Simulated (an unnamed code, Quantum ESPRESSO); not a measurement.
# 1T-TiSe2, layer by layer, part 4 of 8

What does each added layer of 1T-TiSe2 bring in screening, and what does it do to the gap?

Quantum ESPRESSO 7.5; plane-wave DFT, PBE, GBRV ultrasoft pseudopotentials; geometry by the unnamed code with PAW datasets.

So far. Step 6 (Potential by pp.x, 1 layer): The slope in the vacuum is 0.100 eV/Å for an applied 0.10 V/Å, as it should be. Step 7 (Bands along a path, 1 layer: no field): By band count these two levels touch or overlap: there is no gap, and they are no band edges.

## 9. Relaxation with the unnamed code, 2 layers

Level of this step: plane-wave DFT, PBE-D3(BJ), unnamed-code PAW (unnamed code).

System of this step: 1T-TiSe2, 2 layers, AA stacking. The cell holds 6 atoms: 4 Se and 2 Ti. Cell: a = 3.540 Å, b = 3.540 Å, c = 27.110 Å, α = 90.0°, β = 90.0°, γ = 120.0°. It derives from TiSe2. Vacuum lies along c.

The input, input.yaml:

```yaml
crystal:
  lattice:
    - [3.54, 0.0, 0.0]
    - [-1.77, 3.0657299294, 0.0]
    - [0.0, 0.0, 27.1098751824]
  atoms:
    - { symbol: Se, position: [0.6666666667, 0.3333333333, 0.3135388836] }
    - { symbol: Ti, position: [0.0, 0.0, 0.3763377266] }
    - { symbol: Se, position: [0.3333333333, 0.6666666667, 0.4391365696] }
    - { symbol: Se, position: [0.6666666667, 0.3333333333, 0.5608634304] }
    - { symbol: Ti, position: [0.0, 0.0, 0.6236622734] }
    - { symbol: Se, position: [0.3333333333, 0.6666666667, 0.6864611164] }
kpoints:
  mp_grid: { grid: [12, 12, 1] }
hamiltonian:
  xc: pbe
  dispersion: d3bj
scf:
  occupations: { method: fermi_dirac, width: 0.05 }
  convergence: { dr2_threshold: 1.0e-08 }
efield:
  axis: 3
  dipole_correction: true
  ramp_position: 0.97
  ramp_width: 0.04
relax:
  f_tol: 0.01
  cell: { fix: [c, alpha, beta] }
output:
  write_potential: true
  write_density: true
  volumetric_format: npy
```

Started as:

```sh
> dft run input.yaml --threads 8 --pin off --max-ram 16384MiB --backend cpu --events-out ev --progress --plain --runs-dir out
```

Numbers of over 12 decimals in the logs are rounded to 6 here.

What it wrote:

```text
[...]
Crystal: 6 atoms, lattice volume = 294.215 Å³
Basis set: ecut = 420 eV, 5689 PW (Γ), exchange–correlation on 48×48×384 points (8 copies of the dense FFT grid, shifted against one another)
Bands: 53, of which v1, the nominal top of the filled ones, is band 44 counted from 1 (43 counted from 0)
Symmetry: 6 space group operations
k-points: 19 of 144 (time reversal used)
[...]
SCF iter   1: F=—  HF=-26883.946164 eV  |F-HF|=—  |Δ(HF+E_count)|=         —  Δρ=1.13e-3  dr2=1.95e-2  ethr=1.77e-3  p=0.000 e·Å  D=1.04e-4 V/Å  ΔV_dip=-0.00 eV  dr2_dipole=3.35e-6  V_vac-E_F(+/−)=5.44/5.44 eV  ⟨swp⟩=7.2  Hψ=3766  notcnv=0
[...]
SCF iter   9: F=-26883.947153 eV  HF=-26883.947153 eV  |F-HF|=4.82e-9  |Δ(HF+E_count)|=   3.41e-8  Δρ=4.01e-7  dr2=5.76e-10  ethr=1.14e-11  p=-0.000 e·Å  D=-1.96e-7 V/Å  ΔV_dip=0.00 eV  dr2_dipole=4.22e-16  V_vac-E_F(+/−)=5.36/5.36 eV  ⟨swp⟩=8.4  Hψ=5549  notcnv=0
SCF 1 converged in 9 iterations: F = -26883.947153 eV  dr2 = 5.76e-10
[...]
relax step   1: F+E_penalty+E_count = -26883.94715330 eV  Δ(F+E_penalty+E_count) = +0.000e0 eV  max|allowed force component| = 1.484e0 eV/Å  Δτ_max = 0.0000 Å  P = -4.085 GPa  Ω = 294.215 Å³  fix = [c, alpha, beta]  reactions: c -5.893 GPa  (9 SCF iters, accepted)
Crystal: 6 atoms, lattice volume = 286.607 Å³
Basis set: ecut = 420 eV, 5557 PW (Γ), exchange–correlation on 48×48×384 points (8 copies of the dense FFT grid, shifted against one another)
[...]
SCF iter   9: F=-26884.418912 eV  HF=-26884.418912 eV  |F-HF|=9.34e-9  |Δ(HF+E_count)|=   5.98e-8  Δρ=7.77e-7  dr2=1.96e-9  ethr=1.14e-11  p=0.000 e·Å  D=3.60e-6 V/Å  ΔV_dip=-0.00 eV  dr2_dipole=6.26e-15  V_vac-E_F(+/−)=5.32/5.32 eV  ⟨swp⟩=9.1  Hψ=6064  notcnv=0
SCF 2 converged in 9 iterations: F = -26884.418912 eV  dr2 = 1.96e-9
relax step   2: F+E_penalty+E_count = -26884.41891163 eV  Δ(F+E_penalty+E_count) = -4.718e-1 eV  max|allowed force component| = 5.427e-1 eV/Å  Δτ_max = 0.1948 Å  P = +0.670 GPa  Ω = 286.607 Å³  energy of the carried Pulay correction = +2.284e-4 eV  fix = [c, alpha, beta]  reactions: c +1.040 GPa  (9 SCF iters, accepted)
Crystal: 6 atoms, lattice volume = 284.256 Å³
Basis set: ecut = 420 eV, 5521 PW (Γ), exchange–correlation on 48×48×384 points (8 copies of the dense FFT grid, shifted against one another)
[...]
SCF iter   9: F=-26884.509066 eV  HF=-26884.509066 eV  |F-HF|=4.04e-9  |Δ(HF+E_count)|=   4.01e-8  Δρ=5.38e-7  dr2=7.34e-10  ethr=1.14e-11  p=0.000 e·Å  D=8.97e-8 V/Å  ΔV_dip=-0.00 eV  dr2_dipole=1.57e-14  V_vac-E_F(+/−)=5.31/5.31 eV  ⟨swp⟩=8.3  Hψ=5696  notcnv=0
SCF 3 converged in 9 iterations: F = -26884.509066 eV  dr2 = 7.34e-10
[...]
relax step   3: F+E_penalty+E_count = -26884.50906623 eV  Δ(F+E_penalty+E_count) = -9.015e-2 eV  max|allowed force component| = 8.116e-2 eV/Å  Δτ_max = 0.1921 Å  P = -0.388 GPa  Ω = 284.256 Å³  energy of the carried Pulay correction = +3.002e-4 eV  fix = [c, alpha, beta]  reactions: c -0.687 GPa  (9 SCF iters, accepted)
[...]
relax step   4: F+E_penalty+E_count = -26884.55005221 eV  Δ(F+E_penalty+E_count) = -4.099e-2 eV  max|allowed force component| = 1.190e-1 eV/Å  Δτ_max = 0.1986 Å  P = -0.121 GPa  Ω = 281.914 Å³  energy of the carried Pulay correction = +3.723e-4 eV  fix = [c, alpha, beta]  reactions: c -0.431 GPa  (9 SCF iters, accepted)
[...]
relax step   5: F+E_penalty+E_count = -26884.55363647 eV  Δ(F+E_penalty+E_count) = -3.584e-3 eV  max|allowed force component| = 5.392e-2 eV/Å  Δτ_max = 0.0757 Å  P = +0.023 GPa  Ω = 283.795 Å³  energy of the carried Pulay correction = +3.143e-4 eV  fix = [c, alpha, beta]  reactions: c +0.025 GPa  (8 SCF iters, accepted)
[...]
relax step   6: F+E_penalty+E_count = -26884.55461339 eV  Δ(F+E_penalty+E_count) = -9.769e-4 eV  max|allowed force component| = 8.935e-3 eV/Å  Δτ_max = 0.0241 Å  P = +0.003 GPa  Ω = 284.079 Å³  energy of the carried Pulay correction = +3.056e-4 eV  fix = [c, alpha, beta]  reactions: c +0.002 GPa  (7 SCF iters, accepted)
[...]
SCF iter   3: F=-26884.554219 eV  HF=-26884.554219 eV  |F-HF|=5.15e-9  |Δ(HF+E_count)|=   8.54e-8  Δρ=1.48e-6  dr2=8.82e-9  ethr=1.14e-11  p=0.000 e·Å  D=2.29e-6 V/Å  ΔV_dip=-0.00 eV  dr2_dipole=5.10e-15  V_vac-E_F(+/−)=5.34/5.34 eV  ⟨swp⟩=10.6  Hψ=7198  notcnv=0
SCF 7 converged in 3 iterations: F = -26884.554219 eV  dr2 = 8.82e-9
relax step   7: F+E_penalty+E_count = -26884.55421923 eV  Δ(F+E_penalty+E_count) = +3.942e-4 eV  max|allowed force component| = 8.942e-3 eV/Å  Δτ_max = 0.0000 Å  P = +0.005 GPa  Ω = 284.079 Å³  fix = [c, alpha, beta]  reactions: c +0.004 GPa  stress off target by 5.92e-3 GPa on what of the cell is left free  SCF on the basis re-selected at this cell (its energy is not comparable with the rows above)  (3 SCF iters)
[...]
SCF converged after 3 iterations
Free energy (F): -26884.554219 eV
[...]
Internal energy: -26884.540227 eV  (E = F + TS)
E sigma→0 (E₀):  -26884.547223 eV
Entropy (-TS):   -0.013993 eV (-2.332 meV/atom)
Fermi energy:    1.500113 eV
Dipole field:    D = 0.000002 V/Å  (p = 0.000003 e·Å, saw-weighted, corrected)
Work function:   Φ+ = 5.3402 eV   Φ− = 5.3402 eV
[...]
--- Forces (eV/Å), atoms counted from 1 ---
  atom   1  Se     0.00000000    -0.00000000     0.00253038
  atom   2  Ti     0.00000000     0.00000000    -0.00894203
  atom   3  Se     0.00000000     0.00000000     0.00481045
  atom   4  Se     0.00000000    -0.00000000    -0.00481151
  atom   5  Ti    -0.00000000    -0.00000000     0.00894184
  atom   6  Se    -0.00000000     0.00000000    -0.00252859
  max |Σ_I F_I| component: 5.45e-7 eV/Å
--- Stress (GPa, compression-positive) ---
        0.005921       0.000000       0.000000
        0.000000       0.005921      -0.000000
        0.000000      -0.000000       0.003657
  P = ⅓ Tr σ = 0.0052 GPa (0.052 kbar)
--- Band table (eV; the first three rows and the last of 19) ---
  k-point 0: bands = [... 40 lower, 2.0181, 2.0181, 2.0479, 2.0479, 2.0589, 2.0589, 2.1620, 2.1620, ... 5 higher]
  k-point 1: bands = [... 40 lower, 1.1329, 1.2399, 1.4709, 1.5734, 2.1222, 2.2078, 2.5462, 2.5958, ... 5 higher]
  k-point 2: bands = [... 40 lower, 0.2060, 0.9639, 0.9715, 1.0994, 1.9924, 2.0939, 2.8284, 2.8892, ... 5 higher]
  k-point 18: bands = [... 40 lower, -0.9518, -0.9518, -0.6839, -0.6839, 2.8074, 2.8115, 2.9167, 2.9167, ... 5 higher]
--- Relaxed structure (6 steps of the walk, 6 accepted, 1 SCFs on fresh bases) ---
[...]
cell:  # Å, volume = 284.0791 Å³
    - [3.478488, 0, 0]
    - [-1.739244, 3.012459, 0]
    - [0, 0, 27.1098751824]
  atoms:
    - { symbol: Se, position: [0.666667, 0.333333, 0.332859] }
    - { symbol: Ti, position: [0, 0, 0.390870] }
    - { symbol: Se, position: [0.333333, 0.666667, 0.448131] }
    - { symbol: Se, position: [0.666667, 0.333333, 0.551869] }
    - { symbol: Ti, position: [0, 0, 0.609130] }
    - { symbol: Se, position: [0.333333, 0.666667, 0.667141] }
```

It took 27 s on 8 threads of Arm Neoverse V1, shared host; peak memory 1 GiB; 3.4 min of CPU time.

Relaxation path:

| step | energy less that of the first step (eV) | largest force component (eV/Å) | pressure (GPa) | volume (Å³) |
| --- | --- | --- | --- | --- |
| 1 | 0.0000 | 1.4836 | -4.08 | 294.21 |
| 2 | -0.4718 | 0.5427 | 0.67 | 286.61 |
| 3 | -0.5619 | 0.0812 | -0.39 | 284.26 |
| 4 | -0.6029 | 0.1190 | -0.12 | 281.91 |
| 5 | -0.6065 | 0.0539 | 0.02 | 283.79 |
| 6 | -0.6075 | 0.0089 | 0.00 | 284.08 |
| 7* | -0.6071 | 0.0089 | 0.01 | 284.08 |

Relaxation steps marked * repeat the geometry before them on a plane-wave basis chosen anew for their cell, so energy and pressure can jump there.

| cell as run | before | after | change |
| --- | --- | --- | --- |
| a (Å) | 3.540 | 3.478 | -1.7 % |
| b (Å) | 3.540 | 3.478 | -1.7 % |

The atoms that moved most (Å, along periodic axes as changes of fractional coordinates times the final cell, across vacuum about the mean position):

| atom | dx | dy | dz | length |
| --- | --- | --- | --- | --- |
| Se1 | 0.000 | 0.000 | 0.524 | 0.524 |
| Se6 | 0.000 | 0.000 | -0.524 | 0.524 |
| Ti5 | 0.000 | 0.000 | -0.394 | 0.394 |
| Ti2 | 0.000 | 0.000 | 0.394 | 0.394 |
| Se3 | 0.000 | 0.000 | 0.244 | 0.244 |
| Se4 | 0.000 | 0.000 | -0.244 | 0.244 |

The relaxed structure:

```xyz
6
Lattice="3.4785 0.0000 0.0000 -1.7392 3.0125 0.0000 0.0000 0.0000 27.1099" Properties=species:S:1:pos:R:3
Se    1.7392    1.0042    9.0238
Ti    0.0000    0.0000   10.5964
Se    0.0000    2.0083   12.1488
Se    1.7392    1.0042   14.9611
Ti    0.0000    0.0000   16.5134
Se    0.0000    2.0083   18.0861
```

Numbers from this step:

* free energy: -26884.5542 eV
* energy at zero smearing: -26884.5472 eV
* smearing term TS: 0.01399 eV
* Fermi energy: 1.500 eV
* work function of the upper face: 5.340 eV
* work function of the lower face: 5.340 eV
* dipole along the normal: 3.47e-6 e·Å

## 10. SCF with pw.x, 2 layers: no field

Level of this step: plane-wave DFT, PBE, GBRV ultrasoft pseudopotentials (Quantum ESPRESSO 7.5).

The input, n2.f0.in:

```
&control
  prefix = 'n2.f0'
  outdir = './out'
  pseudo_dir = './pseudo'
  calculation = 'scf'
  tprnfor = .true.
  tefield = .true.
  dipfield = .true.
/
&system
  ibrav = 0
  nat = 6
  ntyp = 2
  ecutwfc = 40
  ecutrho = 200
  occupations = 'smearing'
  smearing = 'fd'
  degauss = 0.004
  edir = 3
  emaxpos = 0.97
  eopreg = 0.04
  eamp = 0.0
  nbnd = 28
/
&electrons
  conv_thr = 1e-09
  mixing_beta = 0.4
  electron_maxstep = 120
  mixing_mode = 'plain'
/
ATOMIC_SPECIES
  Se  78.9710  se_pbe_v1.uspp.F.UPF
  Ti  47.8670  ti_pbe_v1.4.uspp.F.UPF
CELL_PARAMETERS angstrom
  3.47848840768677 0.00000000000000 0.00000000000000
  -1.73924420384338 3.01245932782642 0.00000000000000
  0.00000000000000 0.00000000000000 27.10987518240000
ATOMIC_POSITIONS crystal
  Se  0.666666666667 0.333333333333 0.332858666604
  Ti  -0.000000000000 -0.000000000000 0.390870119613
  Se  0.333333333333 0.666666666667 0.448131398184
  Se  0.666666666667 0.333333333333 0.551868602418
  Ti  0.000000000000 0.000000000000 0.609129879069
  Se  0.333333333333 0.666666666667 0.667141334112
K_POINTS automatic
  12 12 1 0 0 0
```

Started as:

```sh
> OMP_NUM_THREADS=1 mpirun -n 8 pw.x -nk 8 -in n2.f0.in > n2.f0.out
```

What it wrote:

```text
[banner, memory and clock lines left out]
Program PWSCF v.7.5 starts
[...]
number of electrons       =        48.00
     number of Kohn-Sham states=           28
     kinetic-energy cutoff     =      40.0000  Ry
     charge density cutoff     =     200.0000  Ry
[...]
number of k points=    74  Fermi-Dirac smearing, width (Ry)=  0.0040
[...]
Dense  grid:    91617 G-vectors     FFT dimensions: (  30,  30, 240)
[...]
negative rho (up, down):  6.826E-03 0.000E+00
[...]
Starting wfcs are   36 randomized atomic wfcs
[...]
negative rho (up, down):  6.395E-03 0.000E+00
[...]
estimated scf accuracy    <       0.57831612 Ry
[...]
negative rho (up, down):  6.465E-03 0.000E+00
[...]
estimated scf accuracy    <       0.75715873 Ry
[...]
negative rho (up, down):  6.363E-03 0.000E+00
[...]
estimated scf accuracy    <       0.03275617 Ry
[...]
negative rho (up, down):  6.376E-03 0.000E+00
[...]
estimated scf accuracy    <       0.15470099 Ry
[...]
negative rho (up, down):  6.406E-03 0.000E+00
[...]
estimated scf accuracy    <       0.14744951 Ry
[...]
negative rho (up, down):  6.273E-03 0.000E+00
[...]
estimated scf accuracy    <       0.01570419 Ry
[...]
negative rho (up, down):  6.243E-03 0.000E+00
[...]
estimated scf accuracy    <       0.01677818 Ry
[...]
negative rho (up, down):  6.251E-03 0.000E+00
[...]
estimated scf accuracy    <       0.00285334 Ry
[...]
negative rho (up, down):  6.252E-03 0.000E+00
[...]
estimated scf accuracy    <       0.00100504 Ry
[...]
negative rho (up, down):  6.238E-03 0.000E+00
[...]
estimated scf accuracy    <       0.00058084 Ry
[...]
negative rho (up, down):  6.241E-03 0.000E+00
[...]
estimated scf accuracy    <       0.00009484 Ry
[...]
negative rho (up, down):  6.244E-03 0.000E+00
[...]
estimated scf accuracy    <       0.00001080 Ry
[...]
negative rho (up, down):  6.244E-03 0.000E+00
[...]
estimated scf accuracy    <       0.00000496 Ry
[...]
negative rho (up, down):  6.244E-03 0.000E+00
[...]
estimated scf accuracy    <       0.00000069 Ry
[...]
negative rho (up, down):  6.244E-03 0.000E+00
[...]
estimated scf accuracy    <       0.00000080 Ry
[...]
negative rho (up, down):  6.245E-03 0.000E+00
[...]
estimated scf accuracy    <       0.00000046 Ry
[...]
negative rho (up, down):  6.245E-03 0.000E+00
[...]
estimated scf accuracy    <       0.00000010 Ry
[...]
negative rho (up, down):  6.245E-03 0.000E+00
[...]
estimated scf accuracy    <          3.3E-09 Ry
[...]
negative rho (up, down):  6.245E-03 0.000E+00
[...]
estimated scf accuracy    <          8.2E-09 Ry
[...]
negative rho (up, down):  6.245E-03 0.000E+00
[...]
Total length         49.1810 bohr
[...]
estimated scf accuracy    <          1.6E-09 Ry
[...]
negative rho (up, down):  6.245E-03 0.000E+00
[...]
Computed dipole along edir(3) :
        Dipole               -0.0000 Ry au,         -0.0000 Debye
        Dipole field         -0.0000 Ry au,
        Potential amp.        0.0000 Ry
        Total length         49.1810 bohr
[...]
the Fermi energy is     0.6932 ev
!    total energy              =    -413.40018607 Ry
     estimated scf accuracy    <          2.2E-11 Ry
     smearing contrib. (-TS)   =      -0.00120041 Ry
     internal energy E=F+TS    =    -413.39898566 Ry
[...]
one-electron contribution =   -2447.54787662 Ry
     hartree contribution      =    1227.74410157 Ry
     xc contribution           =    -155.00270455 Ry
     ewald contribution        =     961.40749394 Ry
     electric field correction =       0.00000000 Ry
     convergence has been achieved in  21 iterations
     negative rho (up, down):  6.245E-03 0.000E+00
[...]
Total force =     0.008268     Total SCF correction =     0.000017
[...]
```

Numbers from this step:

* free energy: -5624.5961 eV
* energy at zero smearing: -5624.5879 eV
* Fermi energy: 0.6932 eV
* dipole along the normal: 0 e·Å
* valence top, on the run's zero: 1.243 eV
* conduction bottom, on the run's zero: 0.5759 eV

By band count these two levels touch or overlap: there is no gap, and they are no band edges.

## 11. Electrostatic potential, 2 layers

The input, n2.f0.pot.in:

```
&inputpp
  prefix = 'n2.f0'
  outdir = './out'
  filplot = 'n2.f0.pot.dat'
  plot_num = 11
/
```

Started as:

```sh
> OMP_NUM_THREADS=1 mpirun -n 8 pp.x -in n2.f0.pot.in > n2.f0.pot.out
```

This step gave:

```
work function of the upper face                                       : 5.345 eV
slope of the potential above                                          : 3.05e-5 eV/Å
upper vacuum line continued to the top atoms, over the Fermi level    : 5.345 eV
work function of the lower face                                       : 5.345 eV
slope of the potential below                                          : -2.19e-5 eV/Å
lower vacuum line continued to the bottom atoms, over the Fermi level : 5.345 eV
```

## 12. Self-consistent run, 2 layers: field 0.1 V/Å

n2.f1.in is the input of step 10 with these lines changed:

```diff
@@ -1,3 +1,3 @@
 &control
-  prefix = 'n2.f0'
+  prefix = 'n2.f1'
   outdir = './out'
@@ -21,3 +21,3 @@
   eopreg = 0.04
-  eamp = 0.0
+  eamp = 0.00194469
   nbnd = 28
@@ -29,2 +29,3 @@
   mixing_mode = 'plain'
+  startingpot = 'file'
 /
```

Started as:

```sh
> cp -r out/n2.f0.save out/n2.f1.save
> OMP_NUM_THREADS=1 mpirun -n 8 pw.x -nk 8 -in n2.f1.in > n2.f1.out
```

What it wrote:

```text
[banner, memory and clock lines left out]
Program PWSCF v.7.5 starts
[...]
number of electrons       =        48.00
     number of Kohn-Sham states=           28
     kinetic-energy cutoff     =      40.0000  Ry
     charge density cutoff     =     200.0000  Ry
[...]
number of k points=    74  Fermi-Dirac smearing, width (Ry)=  0.0040
[...]
Dense  grid:    91617 G-vectors     FFT dimensions: (  30,  30, 240)
[...]
The initial density is read from file :
[...]
negative rho (up, down):  6.245E-03 0.000E+00
[...]
Starting wfcs are   36 randomized atomic wfcs
[...]
negative rho (up, down):  6.223E-03 0.000E+00
[...]
estimated scf accuracy    <       0.29160796 Ry
[...]
negative rho (up, down):  5.398E-03 0.000E+00
[...]
estimated scf accuracy    <     357.50345294 Ry
[...]
negative rho (up, down):  5.397E-03 0.000E+00
[...]
estimated scf accuracy    <       0.09545727 Ry
[...]
negative rho (up, down):  5.364E-03 0.000E+00
[...]
estimated scf accuracy    <       0.05073828 Ry
[...]
negative rho (up, down):  5.364E-03 0.000E+00
[...]
estimated scf accuracy    <       0.04019355 Ry
[...]
negative rho (up, down):  5.394E-03 0.000E+00
[...]
estimated scf accuracy    <       0.03007215 Ry
[...]
negative rho (up, down):  5.402E-03 0.000E+00
[...]
estimated scf accuracy    <       0.01411898 Ry
[...]
negative rho (up, down):  5.440E-03 0.000E+00
[...]
estimated scf accuracy    <       0.01370624 Ry
[...]
negative rho (up, down):  5.440E-03 0.000E+00
[...]
estimated scf accuracy    <       0.01192160 Ry
[...]
negative rho (up, down):  5.403E-03 0.000E+00
[...]
estimated scf accuracy    <       0.01203786 Ry
[...]
negative rho (up, down):  5.791E-03 0.000E+00
[...]
estimated scf accuracy    <       0.00925842 Ry
[...]
negative rho (up, down):  5.939E-03 0.000E+00
[...]
estimated scf accuracy    <       0.00098521 Ry
[...]
negative rho (up, down):  6.106E-03 0.000E+00
[...]
estimated scf accuracy    <       0.00079792 Ry
[...]
negative rho (up, down):  6.160E-03 0.000E+00
[...]
estimated scf accuracy    <       0.00130546 Ry
[...]
negative rho (up, down):  6.173E-03 0.000E+00
[...]
estimated scf accuracy    <       0.00144349 Ry
[...]
negative rho (up, down):  6.217E-03 0.000E+00
[...]
estimated scf accuracy    <       0.00141573 Ry
[...]
negative rho (up, down):  6.214E-03 0.000E+00
[...]
estimated scf accuracy    <       0.00101827 Ry
[...]
negative rho (up, down):  6.074E-03 0.000E+00
[...]
estimated scf accuracy    <       0.00059519 Ry
[...]
negative rho (up, down):  6.172E-03 0.000E+00
[...]
estimated scf accuracy    <       0.00001991 Ry
[...]
negative rho (up, down):  6.209E-03 0.000E+00
[...]
estimated scf accuracy    <       0.00003240 Ry
[...]
negative rho (up, down):  6.235E-03 0.000E+00
[...]
estimated scf accuracy    <       0.00000753 Ry
[...]
negative rho (up, down):  6.239E-03 0.000E+00
[...]
estimated scf accuracy    <       0.00000744 Ry
[...]
negative rho (up, down):  6.240E-03 0.000E+00
[...]
estimated scf accuracy    <       0.00000279 Ry
[...]
negative rho (up, down):  6.241E-03 0.000E+00
[...]
estimated scf accuracy    <       0.00000025 Ry
[...]
negative rho (up, down):  6.244E-03 0.000E+00
[...]
estimated scf accuracy    <       0.00000007 Ry
[...]
negative rho (up, down):  6.244E-03 0.000E+00
[...]
estimated scf accuracy    <          1.7E-09 Ry
[...]
negative rho (up, down):  6.244E-03 0.000E+00
[...]
estimated scf accuracy    <          3.9E-09 Ry
[...]
negative rho (up, down):  6.244E-03 0.000E+00
[...]
Computed dipole along edir(3) :
        Dipole                0.1228 Ry au,          0.3121 Debye
        Dipole field          0.0008 Ry au,
        E field amplitude [Ha a.u.]:  1.9447E-03
        Potential amp.        0.1121 Ry
        Total length         49.1810 bohr
[...]
the Fermi energy is     0.7087 ev
!    total energy              =    -413.40042497 Ry
     estimated scf accuracy    <          5.6E-11 Ry
     smearing contrib. (-TS)   =      -0.00119973 Ry
     internal energy E=F+TS    =    -413.39922525 Ry
[...]
one-electron contribution =   -2447.54683770 Ry
     hartree contribution      =    1227.74317680 Ry
     xc contribution           =    -155.00267950 Ry
     ewald contribution        =     961.40749394 Ry
     electric field correction =      -0.00037879 Ry
     convergence has been achieved in  28 iterations
     negative rho (up, down):  6.244E-03 0.000E+00
[...]
Total force =     0.008313     Total SCF correction =     0.000033
[...]
```

This step gave:

```
free energy                          : -5624.5993 eV
energy at zero smearing              : -5624.5912 eV
Fermi energy                         : 0.7087 eV
dipole along the normal              : 0.06498 e·Å
valence top, on the run's zero       : 1.258 eV
conduction bottom, on the run's zero : 0.5913 eV
```

By band count these two levels touch or overlap: there is no gap, and they are no band edges.

[end of part 4 of 8]

[Logs are printed without paths, hosts, clocks, repeated set-up lines and the standing remarks that a program may print on its own settings, such as how far it seeks lower states.]

[Hosts, paths, dates, database ids (printed as entryN), source tags and the programs' standing remarks are cut or masked in the printed files.]

[Maps of the electrostatic potential energy from the unnamed code leave out the sawtooth potential of an applied field or a dipole correction, so their vacuum need not be flat; planar profiles and work functions include it.]
